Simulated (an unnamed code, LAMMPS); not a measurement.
# An extra electron or hole in amorphous 32Ga2O3-68GeO2 (mol %) (69 atoms), part 3 of 4

Does an extra electron or hole in amorphous 32Ga2O3-68GeO2 (mol %) (69 atoms) stay spread out, or do the atoms trap it?

unnamed code; Kohn-Sham DFT, PBE, PAW (set soft_1), plane waves.

The cell: 12 Ga, 13 Ge and 44 O. The quench rate of 20 K/ps is many orders above laboratory rates. The network of bonds at the start is that of the classical potential that made the cell. The Brillouin zone is sampled at Γ only, in a cell whose shortest periodic width is 10 Å.

So far. Step 2 (Single point at the start): The r.m.s. force at the start is 0.89 eV/Å. Step 3 (Relaxation): The relaxation converged after 17 steps, 6.86 eV below its start, with a largest force component of 0.024 eV/Å.

### 5. An extra electron, atoms held

The electron count changes by one with the atoms held: a vertical process, on a uniform background, with spin and a narrow Fermi–Dirac smearing. Its energy against the neutral cell hangs on the program's zero of potential.

File input.yaml:

```yaml
crystal:
  lattice:
    - [9.60207, 0.0, 0.0]
    - [0.0, 9.60207, 0.0]
    - [0.0, 0.0, 9.60207]
  atoms:
    [... the 69 atom lines of step 4 ...]
total_charge: -1
kpoints:
  mp_grid: { grid: [1, 1, 1] }
hamiltonian:
  xc: pbe
  pseudopotentials: { kind: paw, paw: { folder: soft_1 } }
scf:
  occupations: { method: fermi_dirac, width: 0.01 }
  lower_state_search: "off"
output:
  forces: true
  stress: true
  populations: true
  dos:
    method: { smearing: { sigma: 0.15 } }
    de: 0.1
    projected: { site_lists: { Ga: [Ga], Ge: [Ge], O: [O] } }
  eigenvalues: true
  write_density: true
  write_potential: true
  volumetric_format: npy
magnetization:
  spin_polarized: true
  initial_magnetization: 1
```

Launch:

```sh
$ dft run input.yaml --threads 4 --pin off --max-ram 8192MiB --backend cpu --events-out ev --progress --plain --runs-dir out
```

Numbers of over 12 decimals in the logs are rounded to 6 here.

What it wrote:

```text
[...]
Crystal: 69 atoms, lattice volume = 885.308 Å³
Basis set: ecut = 420 eV, 17269 PW (Γ), exchange–correlation on 144×144×144 points (8 copies of the dense FFT grid, shifted against one another)
Bands: 371, of which v1, the nominal top of the filled ones, is band 302 counted from 1 (301 counted from 0)
Symmetry: 1 space group operations
[...]
k-points: 1
[...]
Starting moments: Σ|m| = 1 μB on 69 of 69 sites
[...]
SCF iter   1: F=—  HF=-126206.333842 eV  |F-HF|=—  |Δ(HF+E_count)|=         —  Δρ=5.18e-2 (↑4.91e-2 ↓5.18e-2)  dr2=5.93e1  dr2_m=2.46e-2  M=1.000 μB ∫|m|=1.084 μB  β_m=1.00  ethr=3.10e-3  ⟨swp⟩=6.0  Hψ=2745  notcnv=0  defer=61
[...]
spin=Collinear: Resta preconditioning applied to the charge; magnetization (m = ρ↑ − ρ↓) channel mixes plain (no charge-response kernel on spin).
SCF iter   2: F=—  HF=-126195.435193 eV  |F-HF|=—  |Δ(HF+E_count)|=         —  Δρ=3.20e-2 (↑3.20e-2 ↓3.20e-2)  dr2=2.26e1  dr2_m=9.60e-4  M=0.800 μB ∫|m|=0.920 μB  β_m=0.30  ethr=3.10e-3  ⟨swp⟩=3.0  Hψ=1333  notcnv=0  defer=126
[...]
SCF iter   8: F=—  HF=-126188.946062 eV  |F-HF|=—  |Δ(HF+E_count)|=   2.20e-3  Δρ=2.29e-4 (↑2.29e-4 ↓2.20e-4)  dr2=1.35e-3  dr2_m=1.21e-4  M=0.772 μB ∫|m|=0.892 μB  β_m=0.30  ethr=8.39e-7  ⟨swp⟩=2.0  Hψ=1236  notcnv=0  defer=124
[...]
spin-set hold released at iteration 8 (site moments contracting): the magnetisation degrees of freedom join the quasi-Newton model from the next iteration; the mixer history was flushed
SCF iter   9: F=—  HF=-126188.946949 eV  |F-HF|=—  |Δ(HF+E_count)|=   8.88e-4  Δρ=1.71e-4 (↑1.71e-4 ↓1.60e-4)  dr2=7.39e-4  dr2_m=6.93e-5  M=0.776 μB ∫|m|=0.897 μB  β_m=0.65  ethr=2.25e-7  ⟨swp⟩=1.5  Hψ=619  notcnv=0  defer=124
[...]
SCF iter  17: F=-126188.949737 eV  HF=-126188.949737 eV  |F-HF|=1.78e-9  |Δ(HF+E_count)|=   6.17e-9  Δρ=4.39e-7 (↑3.87e-7 ↓4.39e-7)  dr2=3.45e-9  dr2_m=4.52e-10  M=0.803 μB ∫|m|=0.932 μB  ethr=1.00e-12  ⟨swp⟩=5.0  Hψ=3609  notcnv=0
SCF 1 converged in 17 iterations: F = -126188.949737 eV  dr2 = 3.45e-9
[...]
SCF converged after 17 iterations
Magnetization: 0.8030 μB (301.9015 up, 301.0985 down)
Absolute magnetization: 0.8595 μB (∫|ρ↑−ρ↓|, with the PAW one-centre terms)
[...]
Per-site moments (μB) at R_I (Å): [(0.00368594, 0.762432), (0.013879, 0.795626), (0.00604314, 0.783259), (0.00558671, 0.786599), (0.0080057, 0.808097), [...]
Free energy (F): -126188.949737 eV
[...]
Internal energy: -126188.943302 eV  (E = F + TS)
E sigma→0 (E₀):  -126188.946520 eV
Entropy (-TS):   -0.006436 eV (-0.093 meV/atom)
Fermi energy:    7.146226 eV
[...]
--- Forces (eV/Å), atoms counted from 1 ---
  atom   1  Ga     0.01218571    -0.01032628    -0.00343933
  atom   2  Ga    -0.03518012    -0.03626442    -0.09581921
  atom   3  Ga     0.03304003     0.00444519    -0.00446831
  atom   4  Ga    -0.02551681     0.03254778     0.04377501
  atom   5  Ga     0.01233891    -0.09972708     0.07871354
  atom   6  Ga     0.00755647     0.03521080    -0.03852804
  atom   7  Ga    -0.13866362    -0.03063344    -0.04966574
  atom   8  Ga     0.00430876     0.03925441     0.09390465
  atom   9  Ga    -0.03003365     0.05141878    -0.01847574
  atom  10  Ga    -0.02463848     0.06911156     0.01679698
  atom  11  Ga    -0.00003622    -0.04748263    -0.06351778
  atom  12  Ga     0.00356806     0.00779173    -0.00669208
  atom  13  Ge     0.07241882     0.03644542     0.05714207
  atom  14  Ge    -0.03787419     0.07746680    -0.04314994
[...]
atom  68  O     -0.01795394     0.06273754     0.00488796
  atom  69  O      0.02103105     0.05218305     0.04018604
  max |Σ_I F_I| component: 4.85e-6 eV/Å
--- Stress (GPa, compression-positive) ---
       -0.453151       1.127894       3.151353
        1.127894       1.771990       1.412236
        3.151353       1.412236       2.103311
  P = ⅓ Tr σ = 1.1407 GPa (11.407 kbar)
--- Band table (eV) ---
[...]
--- Löwdin populations: 69 sites ---
  site symbol       q [e]    m [muB]
     0     Ga     11.9682     0.0199
     1     Ga     11.9781     0.0519
     2     Ga     11.9778     0.0262
[...]
68      O      6.6787     0.0030
  spilling = 0.004625 (of n_electrons = 603.000000)
```

It took 34 s on 4 threads of Arm Neoverse V2, shared host; peak memory 2 GiB.

An extra electron, atoms held: the energy stands 7.13 eV above that of the reference, with a moment of 0.80 μB.

The levels nearest the highest filled one (over half full), pooled over k-points and spins:

| level less the highest filled one (eV) | occupation |
| --- | --- |
| -1.76 | 1 |
| -1.67 | 1 |
| -1.66 | 1 |
| 0 | 0.901 |
| 0.0443 | 0.099 |
| 1.91 | 0 |
| 1.96 | 0 |
| 2.34 | 0 |

Spin density in the bc plane at fractional x = 0.888, with atoms of Ga and Ge and O within 0.2 Å of it.

Ten even steps from '_' (-0.98 × 1e-2 e/Å³) to '@' (1.28 × 1e-2 e/Å³), each cell a mean:
```
======================--::================++++++++++==
========================--====================++++====
====================++++==============================
======================================================
==========================++@@**======================
==========================++@@**====--==++============
==========++++======================..==**++==========
==========**%%++================++++++****++==========
============++==================++++++**++++==========
======================================================
================================================##%%==
================================================%%@@++
==================================================++==
======================================================
======================================++==============
======================@@@@==========++@@%%============
======================%%@@++========++@@**============
======================================================
======================================================
++====================================================
####========================++**============++++====++
####========================##@@++============++++====
++++==========================++============__::++====
====================++++================++==::--++++==
```
Columns run along b (9.6 Å), rows up along c (9.6 Å). Atoms in or near the plane, at fractional coordinates: Ga at (0.83, 0.04), Ga at (0.45, 0.95), Ge at (0.68, 0.73), O at (0.92, 0.55), O at (0.74, 0.32), O at (0.45, 0.34), O at (0.21, 0.66), O at (0.02, 0.12), O at (0.50, 0.77).

### 6. An extra electron, atoms relaxed

The atoms now respond to the charge; the energy gained comes from screening by the atoms, from trapping if the charge localises, and from any strain left in the reference.

input.yaml, the sections that differ from step 5:

```yaml
output:
  forces: true
relax:
  f_tol: 0.05
  max_steps: 90
# crystal, total_charge, kpoints, hamiltonian, scf, magnetization: as in step 5
```

What it wrote:

```text
[...]
Crystal: 69 atoms, lattice volume = 885.308 Å³
Basis set: ecut = 420 eV, 17269 PW (Γ), exchange–correlation on 144×144×144 points (8 copies of the dense FFT grid, shifted against one another)
Bands: 371, of which v1, the nominal top of the filled ones, is band 302 counted from 1 (301 counted from 0)
Symmetry: 1 space group operations
[...]
k-points: 1
[...]
Starting moments: Σ|m| = 1 μB on 69 of 69 sites
[...]
SCF iter   1: F=—  HF=-126206.333842 eV  |F-HF|=—  |Δ(HF+E_count)|=         —  Δρ=5.18e-2 (↑4.91e-2 ↓5.18e-2)  dr2=5.93e1  dr2_m=2.46e-2  M=1.000 μB ∫|m|=1.084 μB  β_m=1.00  ethr=3.10e-3  ⟨swp⟩=6.0  Hψ=2745  notcnv=0  defer=61
[...]
SCF iter   2: F=—  HF=-126195.435180 eV  |F-HF|=—  |Δ(HF+E_count)|=         —  Δρ=3.20e-2 (↑3.20e-2 ↓3.20e-2)  dr2=2.26e1  dr2_m=9.60e-4  M=0.800 μB ∫|m|=0.920 μB  β_m=0.30  ethr=3.10e-3  ⟨swp⟩=3.0  Hψ=1333  notcnv=0  defer=126
[...]
SCF iter   8: F=—  HF=-126188.947136 eV  |F-HF|=—  |Δ(HF+E_count)|=   2.21e-3  Δρ=2.29e-4 (↑2.29e-4 ↓2.20e-4)  dr2=1.35e-3  dr2_m=1.21e-4  M=0.772 μB ∫|m|=0.892 μB  β_m=0.30  ethr=8.40e-7  ⟨swp⟩=2.0  Hψ=1236  notcnv=0  defer=124
[...]
SCF iter  12: F=-126188.949736 eV  HF=-126188.949732 eV  |F-HF|=3.51e-6  |Δ(HF+E_count)|=   1.36e-5  Δρ=1.07e-5 (↑1.07e-5 ↓8.41e-6)  dr2=3.30e-6  dr2_m=2.76e-7  M=0.799 μB ∫|m|=0.927 μB  ethr=7.15e-9  ⟨swp⟩=2.0  Hψ=1786  notcnv=0
SCF 1 converged in 12 iterations: F = -126188.949736 eV  dr2 = 3.30e-6
[...]
relax step   1: F+E_penalty+E_count = -126188.94973594 eV  Δ(F+E_penalty+E_count) = +0.000e0 eV  max|allowed force component| = 1.849e-1 eV/Å  Δτ_max = 0.0000 Å  (12 SCF iters, dr2 threshold 6.25e-5 eV, accepted)
[...]
relax step   2: F+E_penalty+E_count = -126188.96267604 eV  Δ(F+E_penalty+E_count) = -1.294e-2 eV  max|allowed force component| = 1.074e-1 eV/Å  Δτ_max = 0.0182 Å  (10 SCF iters, accepted)
[...]
relax step   3: F+E_penalty+E_count = -126188.96951982 eV  Δ(F+E_penalty+E_count) = -6.844e-3 eV  max|allowed force component| = 4.836e-2 eV/Å  Δτ_max = 0.0162 Å  (9 SCF iters, accepted)
SCF converged after 9 iterations
Magnetization: 0.8189 μB (301.9095 up, 301.0905 down)
Absolute magnetization: 0.8772 μB (∫|ρ↑−ρ↓|, with the PAW one-centre terms)
[...]
Per-site moments (μB) at R_I (Å): [(0.00360526, 0.763615), (0.015261, 0.800760), (0.00604505, 0.782249), (0.00554617, 0.787863), (0.00813804, 0.811005), [...]
Free energy (F): -126188.969520 eV
[...]
Internal energy: -126188.963445 eV  (E = F + TS)
E sigma→0 (E₀):  -126188.966482 eV
Entropy (-TS):   -0.006075 eV (-0.088 meV/atom)
Fermi energy:    7.110441 eV
[...]
Σ components = -126188.969520   (vs F -126188.969520, Δ=0.00e0)
--- Forces (eV/Å), atoms counted from 1 ---
  atom   1  Ga     0.02314602    -0.00880294     0.00457504
  atom   2  Ga    -0.01800316    -0.00892915    -0.00358628
  atom   3  Ga     0.01370080    -0.02901852    -0.01162571
  atom   4  Ga     0.00547826     0.01720215     0.02110629
[...]
atom  69  O     -0.00005426    -0.00448800    -0.00357831
  max |Σ_I F_I| component: 1.50e-5 eV/Å
--- Relaxed structure (3 steps of the walk, 3 accepted, 0 SCFs on fresh bases) ---
  F+E_penalty+E_count = -126188.96951982 eV   max|allowed force component| = 4.836e-2 eV/Å
  atoms:
    - { symbol: Ga, position: [0.671878, 0.747026, 0.289465] }
    - { symbol: Ga, position: [0.180981, 0.582714, 0.572868] }
    - { symbol: Ga, position: [0.164468, 0.735383, 0.927626] }
    - { symbol: Ga, position: [0.338277, 0.592213, 0.227504] }
[...]
- { symbol: O, position: [0.828071, 0.267424, 0.950721] }
```

Elapsed: 50 s, on 4 threads; peak memory 2 GiB; 3.2 min of CPU time.

The relaxation converged after 3 steps, 0.0198 eV below its start, with a largest force component of 0.048 eV/Å.

An extra electron, atoms relaxed: the energy stands 7.11 eV above that of the reference, with a moment of 0.82 μB.

### 7. An extra electron, levels at the relaxed geometry

A single point at the new geometry gives levels and spin density.

input.yaml, the sections that differ from step 6:

```yaml
crystal:
  lattice:
    - [9.60207, 0.0, 0.0]
    - [0.0, 9.60207, 0.0]
    - [0.0, 0.0, 9.60207]
  atoms:
    - { symbol: Ga, position: [0.67188, 0.74703, 0.28946] }
    - { symbol: Ga, position: [0.18098, 0.58271, 0.57287] }
    - { symbol: Ga, position: [0.16447, 0.73538, 0.92763] }
    - { symbol: Ga, position: [0.33828, 0.59221, 0.2275] }
    - { symbol: Ga, position: [0.73592, 0.13361, 0.07629] }
    - { symbol: Ga, position: [0.48063, 0.25569, 0.22078] }
    [... 57 atom lines left out ...]
    - { symbol: O, position: [0.60391, 0.387, 0.44453] }
    - { symbol: O, position: [0.15898, 0.26497, 0.80584] }
    - { symbol: O, position: [0.32241, 0.66869, 0.03982] }
    - { symbol: O, position: [0.66591, 0.05986, 0.65289] }
    - { symbol: O, position: [0.4197, 0.15455, 0.37475] }
    - { symbol: O, position: [0.82807, 0.26742, 0.95072] }
output:
  forces: true
  stress: true
  populations: true
  dos:
    method: { smearing: { sigma: 0.15 } }
    de: 0.1
    projected: { site_lists: { Ga: [Ga], Ge: [Ge], O: [O] } }
  eigenvalues: true
  write_density: true
  write_potential: true
  volumetric_format: npy
# total_charge, kpoints, hamiltonian, scf, magnetization: as in step 6
# relax: removed
```

What it wrote:

```text
[...]
Crystal: 69 atoms, lattice volume = 885.308 Å³
Basis set: ecut = 420 eV, 17269 PW (Γ), exchange–correlation on 144×144×144 points (8 copies of the dense FFT grid, shifted against one another)
Bands: 371, of which v1, the nominal top of the filled ones, is band 302 counted from 1 (301 counted from 0)
Symmetry: 1 space group operations
[...]
k-points: 1
[...]
Starting moments: Σ|m| = 1 μB on 69 of 69 sites
[...]
SCF iter   1: F=—  HF=-126206.294147 eV  |F-HF|=—  |Δ(HF+E_count)|=         —  Δρ=5.17e-2 (↑4.90e-2 ↓5.17e-2)  dr2=5.91e1  dr2_m=2.46e-2  M=1.000 μB ∫|m|=1.084 μB  β_m=1.00  ethr=3.10e-3  ⟨swp⟩=6.0  Hψ=2748  notcnv=0  defer=58
[...]
SCF iter   2: F=—  HF=-126195.444716 eV  |F-HF|=—  |Δ(HF+E_count)|=         —  Δρ=3.20e-2 (↑3.20e-2 ↓3.20e-2)  dr2=2.26e1  dr2_m=9.63e-4  M=0.800 μB ∫|m|=0.921 μB  β_m=0.30  ethr=3.10e-3  ⟨swp⟩=3.0  Hψ=1334  notcnv=0  defer=126
[...]
SCF iter   8: F=—  HF=-126188.965871 eV  |F-HF|=—  |Δ(HF+E_count)|=   2.21e-3  Δρ=2.30e-4 (↑2.30e-4 ↓2.22e-4)  dr2=1.36e-3  dr2_m=1.25e-4  M=0.782 μB ∫|m|=0.904 μB  β_m=0.30  ethr=8.46e-7  ⟨swp⟩=2.0  Hψ=1236  notcnv=0  defer=124
[...]
SCF iter  10: F=—  HF=-126188.968394 eV  |F-HF|=—  |Δ(HF+E_count)|=   1.64e-3  Δρ=5.71e-5 (↑5.71e-5 ↓5.31e-5)  dr2=9.89e-5  dr2_m=3.43e-6  M=0.805 μB ∫|m|=0.934 μB  β_m=0.72  ethr=1.23e-7  ⟨swp⟩=2.5  Hψ=1098  notcnv=0  defer=124
[...]
SCF iter  16: F=-126188.969521 eV  HF=-126188.969521 eV  |F-HF|=3.77e-9  |Δ(HF+E_count)|=   8.89e-9  Δρ=4.97e-7 (↑4.44e-7 ↓4.97e-7)  dr2=2.93e-9  dr2_m=1.20e-9  M=0.819 μB ∫|m|=0.951 μB  β_m=0.84  ethr=2.43e-12  ⟨swp⟩=5.5  Hψ=3939  notcnv=0
SCF iter  17: F=-126188.969521 eV  HF=-126188.969521 eV  |F-HF|=1.59e-9  |Δ(HF+E_count)|=   5.63e-9  Δρ=3.97e-7 (↑3.58e-7 ↓3.97e-7)  dr2=3.12e-9  dr2_m=3.20e-10  M=0.819 μB ∫|m|=0.952 μB  ethr=1.00e-12  ⟨swp⟩=5.0  Hψ=3571  notcnv=0
SCF 1 converged in 17 iterations: F = -126188.969521 eV  dr2 = 3.12e-9
[...]
SCF converged after 17 iterations
Magnetization: 0.8190 μB (301.9095 up, 301.0905 down)
Absolute magnetization: 0.8772 μB (∫|ρ↑−ρ↓|, with the PAW one-centre terms)
[...]
Per-site moments (μB) at R_I (Å): [(0.00360574, 0.763640), (0.015260, 0.800748), (0.00604542, 0.782260), (0.00554662, 0.787858), (0.00813616, 0.810992), [...]
Free energy (F): -126188.969521 eV
[...]
Internal energy: -126188.963446 eV  (E = F + TS)
E sigma→0 (E₀):  -126188.966484 eV
Entropy (-TS):   -0.006075 eV (-0.088 meV/atom)
Fermi energy:    7.110472 eV
[...]
Σ components = -126188.969521   (vs F -126188.969521, Δ=0.00e0)
--- Forces (eV/Å), atoms counted from 1 ---
  atom   1  Ga     0.02248222    -0.00952216     0.00583125
  atom   2  Ga    -0.01769894    -0.00831283    -0.00422320
  atom   3  Ga     0.01345655    -0.02827766    -0.01217045
  atom   4  Ga     0.00527830     0.01750761     0.02176875
[...]
atom  69  O      0.00023185    -0.00363753    -0.00360161
  max |Σ_I F_I| component: 5.15e-6 eV/Å
--- Stress (GPa, compression-positive) ---
       -0.866498       1.110643       3.058610
        1.110643       1.340918       1.424791
        3.058610       1.424791       1.622759
  P = ⅓ Tr σ = 0.6991 GPa (6.991 kbar)
--- Band table (eV) ---
[...]
--- Löwdin populations: 69 sites ---
  site symbol       q [e]    m [muB]
     0     Ga     11.9687     0.0194
     1     Ga     11.9810     0.0552
     2     Ga     11.9780     0.0263
[...]
68      O      6.6785     0.0030
  spilling = 0.004613 (of n_electrons = 603.000000)
```

Wall time 34 s (4 threads); peak memory 2.1 GiB; 2.2 min of CPU time.

An extra electron, levels at the relaxed geometry: the energy stands 7.11 eV above that of the reference, with a moment of 0.82 μB.

The levels nearest the highest filled one (over half full), pooled over k-points and spins:

| level less the highest filled one (eV) | occupation |
| --- | --- |
| -1.72 | 1 |
| -1.62 | 1 |
| -1.61 | 1 |
| 0 | 0.909 |
| 0.0461 | 0.091 |
| 1.89 | 0 |
| 1.94 | 0 |
| 2.32 | 0 |

Spin density in the bc plane at fractional x = 0.888, with atoms of Ga and Ge and O within 0.2 Å of it.

Ten even steps from '0' (-0.91 × 1e-2 e/Å³) to '9' (1.30 × 1e-2 e/Å³), each cell a mean:
```
444444444443134444444455554
444444444444244444444444544
444444444444444444444444444
444444444444444444444444444
444444444444359544444444444
444444444444459544345444444
444445544444444444136544444
444446754444444455566544444
444444544444444445555544444
444444444444444444444444334
444444444444444444444444674
444444444444444444444444895
444444444444444444444444444
444444444444444444444444444
444444444444434444444444444
444444444449944444598444444
444444444448954444597444444
444444444444444444444444444
444444444444444444444444444
444444444444444444444444444
774444444444445644444444444
774444444444447954444445444
444444444444444544444402544
444444444444444444444413554
```
Columns run along b (9.6 Å), rows up along c (9.6 Å). Atoms in or near the plane, at fractional coordinates: Ga at (0.83, 0.04), Ga at (0.45, 0.95), Ge at (0.68, 0.73), O at (0.92, 0.55), O at (0.74, 0.31), O at (0.45, 0.34), O at (0.21, 0.66), O at (0.02, 0.12), O at (0.50, 0.77).

(Part 3 of 4 ends here.)

[Logs are printed without paths, hosts, clocks, repeated set-up lines and the standing remarks that a program may print on its own settings, such as how far it seeks lower states.]

[Hosts, paths, dates, database ids (printed as entryN), source tags and the programs' standing remarks are cut or masked in the printed files.]
